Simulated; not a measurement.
# Decay of the empty states of Mo(321) into the vacuum and the tunnelling current at +2 V

Anyone who runs a tunnelling microscope on the open, stepped Mo(321) surface needs to know how steeply the current depends on the height of the tip. At a sample bias of +2 V electrons enter empty states up to 2 eV above the Fermi level. How fast does the density of these states fall off into the vacuum, and by what factor does the current drop when the tip withdraws by 1 Å?

The work function below is computed with the PBE functional. Energies E are counted from the Fermi level, heights z from the top atoms.

| quantity | symbol | value | unit | origin |
| --- | --- | --- | --- | --- |
| work function of the upper face | φ | 4.194 | eV | computed [1] |
| sample bias: states between the Fermi level and eV count | V | 2 | V | chosen condition |
| middle of the range of heights, 3 to 5 Å over the top atoms, in which the decay is read | z | 4 | Å | chosen condition |
| computed decay constant: half the slope of ln(density) between 3 and 5 Å | κ_ref | 0.9441 | 1/Å | computed [1] |
| mean energy of the window weighted by the computed local density of states in the vacuum (over Mo (atom 10)) | ⟨E⟩_LDOS | 1.1 | eV | computed [1] |

[1] Computed: unnamed code, plane-wave DFT, PBE, built-in PAW; Tersoff-Hamann images.

Constants: ħ^2/2m_0 = 3.81 eV Å².

## A student's solution (contains a mistake)

At the Fermi level the decay constant is

κ_F = √(2m₀φ)/ħ = √(4.194 eV / 3.81 eV Å²) = 1.049 Å⁻¹

States higher in the window reach farther, with a weight exp(E/E₀), where

E₀ = (ħ²/2m₀) κ_F/z = 3.81 eV Å² × 1.049 Å⁻¹ / 4 Å = 0.9992 eV

For a flat density of states the mean energy seen by the tip is

⟨E⟩ = eV − E₀ + eV/(exp(eV/E₀) − 1)

⟨E⟩ = 2.000 − 0.9992 + 2.000/(7.401 − 1) = 1.31 eV

The bias adds to the barrier, so

κ = √((4.194 + 1.31) eV / 3.81 eV Å²) = 1.202 Å⁻¹

The sum over parallel momenta steepens the decay further. The current therefore drops by more than a factor of ten per ångström.

## Tutor's comment: empty states see a lower barrier

The first three results are right; the sign in the fourth is wrong. An empty state lies above the Fermi level, nearer the vacuum level, and its barrier is φ − E. A filled state, with negative E, has the higher barrier.

The solution contradicts itself, which is how the slip could have been noticed. Its second line says that higher states reach farther, yet its last decay constant is larger than κ_F. A limiting case shows the same: as E approaches φ, the decay constant must go to zero.

## From one state to the whole window

Take the potential in the vacuum as flat. A state of energy E and parallel wavevector k then decays as

ψ ∝ exp(−√(κ² + k²) z), with ħ²κ²/2m₀ = φ − E

In the Tersoff-Hamann approximation, for an s-like tip, the current follows the density |ψ|² of the states in the window, taken at the tip's centre.

For k = 0 the density varies as exp(−2κz). Differentiating the barrier relation gives

dκ/dE = −1/(2κ ħ²/2m₀)

To first order about the Fermi level the weight therefore grows as exp(E/E₀), with the student's E₀. Averaging E with this weight from 0 to eV, for a flat density of states, gives the student's ⟨E⟩. The correct decay constant at that energy is

κ = √((4.194 − 1.31) eV / 3.81 eV Å²) = 0.8700 Å⁻¹

## The sum over parallel momenta

If all k carry equal weight at z = 0, the substitution q = √(κ² + k²) gives

∫ d²k/(2π)² exp(−2z√(κ² + k²)) = κ/(4πz) · exp(−2κz) · [1 + 1/(2κz)]

The bracket is set to one, which holds for 2κz ≫ 1. Here 2κz is about 7, and keeping the bracket would raise the decay constant by only about 0.02 Å⁻¹. The factor 1/z adds 1/z to the logarithmic slope 2κ, so

κ_app = κ + 1/(2z) = 0.8700 + 1/(2 × 4) = 0.9950 Å⁻¹

The current falls over 1 Å by the factor

f = exp(2κ_app · 1 Å) = exp(2 × 0.9950) = 7.32

and by a decade over

d₁₀ = ln(10)/(2κ_app) = 2.303/(2 × 0.9950 Å⁻¹) = 1.16 Å

## The decay in the full calculation

The reference is the density of the same window from the plane-wave PBE calculation, averaged over planes parallel to the surface.

Computed planar mean of the density of the window (computed: unnamed code, plane-wave DFT, PBE, built-in PAW; Tersoff-Hamann images):

| height over the top atom (Å) | density (e/Å³) |
| --- | --- |
| 3.000 | 0.002133 |
| 3.500 | 8.471×10⁻⁴ |
| 4.000 | 3.309×10⁻⁴ |
| 4.500 | 1.278×10⁻⁴ |
| 5.000 | 4.898×10⁻⁵ |

Half the slope of its logarithm between 3 and 5 Å is κ_ref = 0.9441 Å⁻¹. Read as a simple barrier, this slope would mean

φ_app = (ħ²/2m₀) κ_ref² = 3.81 × 0.9441² = 3.40 eV

The calculation also gives the mean energy of the window in the vacuum, over one of the surface atoms, as 1.1 eV. At this energy and k = 0,

κ_LDOS = √((4.194 − 1.1) eV / 3.81 eV Å²) = 0.9012 Å⁻¹

In a flat potential, the parallel wavevector that makes up the rest would be

k_∥ = √(κ_ref² − κ_LDOS²) = √(0.9441² − 0.9012²) = 0.28 Å⁻¹

| quantity | model | reference value | unit | model less reference |
| --- | --- | --- | --- | --- |
| decay constant, zero parallel momentum | 0.8700 | 0.9441 (a) | 1/Å | −0.074 (−7.8 %) |
| decay constant with the sum over parallel momenta | 0.9950 | 0.9441 (a) | 1/Å | +0.051 (+5.4 %) |
| fall of the current for one ångström | 7.32 | 6.61 (a) | – | +0.710 (+10.7 %) |

(a) Full calculation, as in [1].

## Why the estimate is too steep

The summed estimate is 5.4 % above the computed decay constant, and part of this closeness is a cancellation. The flat density of states puts the mean energy at 1.31 eV instead of 1.1 eV, which makes κ too small. With the computed energy and the same 1/(2z), the excess would grow from 0.051 to about 0.08 Å⁻¹. The full calculation gives practically the same mean energy when the density of states is averaged over the whole plane.

The table of densities shows one cause. The factor by which the density falls over a step of 0.5 Å grows from about 2.5 to about 2.6, so the decay steepens outwards. In a flat potential the planar mean is a sum of decaying exponentials with positive weights, and its logarithmic slope can only become gentler. The potential is therefore still rising at these heights: the exchange-correlation tail holds it below the vacuum level and lowers the local decay constant. A depression of roughly 0.5 eV would remove the whole excess; that it is this deep is conjecture.

The other candidate is that the states do not weigh equally in k. Equal weights would give a root-mean-square k of about √(κ/z), or 0.5 Å⁻¹, against the 0.28 Å⁻¹ above. Because the tail also lowers the slope, that smaller value is no proof that the states gather near k = 0. The origin of z, uncertain by about an ångström, moves the estimate by a few hundredths of Å⁻¹ either way.

The model fails more seriously when one surface state at a particular k dominates the window, or when eV comes close to φ.

## Setting the tip height

Without the field of the gap, the current changes by a factor of about seven per ångström: 7.32 by the hand estimate, 6.61 from the computed density. In a real junction at +2 V the vacuum level rises towards the tip. For a tip of similar work function this raises the mean barrier by about 1 eV, before image forces lower it again, and could bring the factor to about nine.

An experimenter would use d₁₀ to choose a current set point or the gain of the height control. Lowering the set point by a decade withdraws the tip by about 1.16 Å. The computed slope would make this step about 0.06 Å longer, whereas the field may shorten it by roughly 0.1 to 0.2 Å. Feedback settings and a coarse choice of height can bear both.

A determination of the work function cannot. The barrier goes as κ², which doubles the relative error, and even the exact slope of the computed density gives 3.40 eV for a surface whose computed work function is 4.194 eV.

Measured cost of this study's runs, whether or not they are used above (PBE, Mo, 11 atoms, cutoff 420 eV), all on 4 threads of Arm Neoverse V2, shared host:

| run | k-mesh | wall time |
| --- | --- | --- |
| relaxation of atoms | 10×4×1 | 2.4 min |
| SCF and DOS | 22×10×1 | 5.8 min |
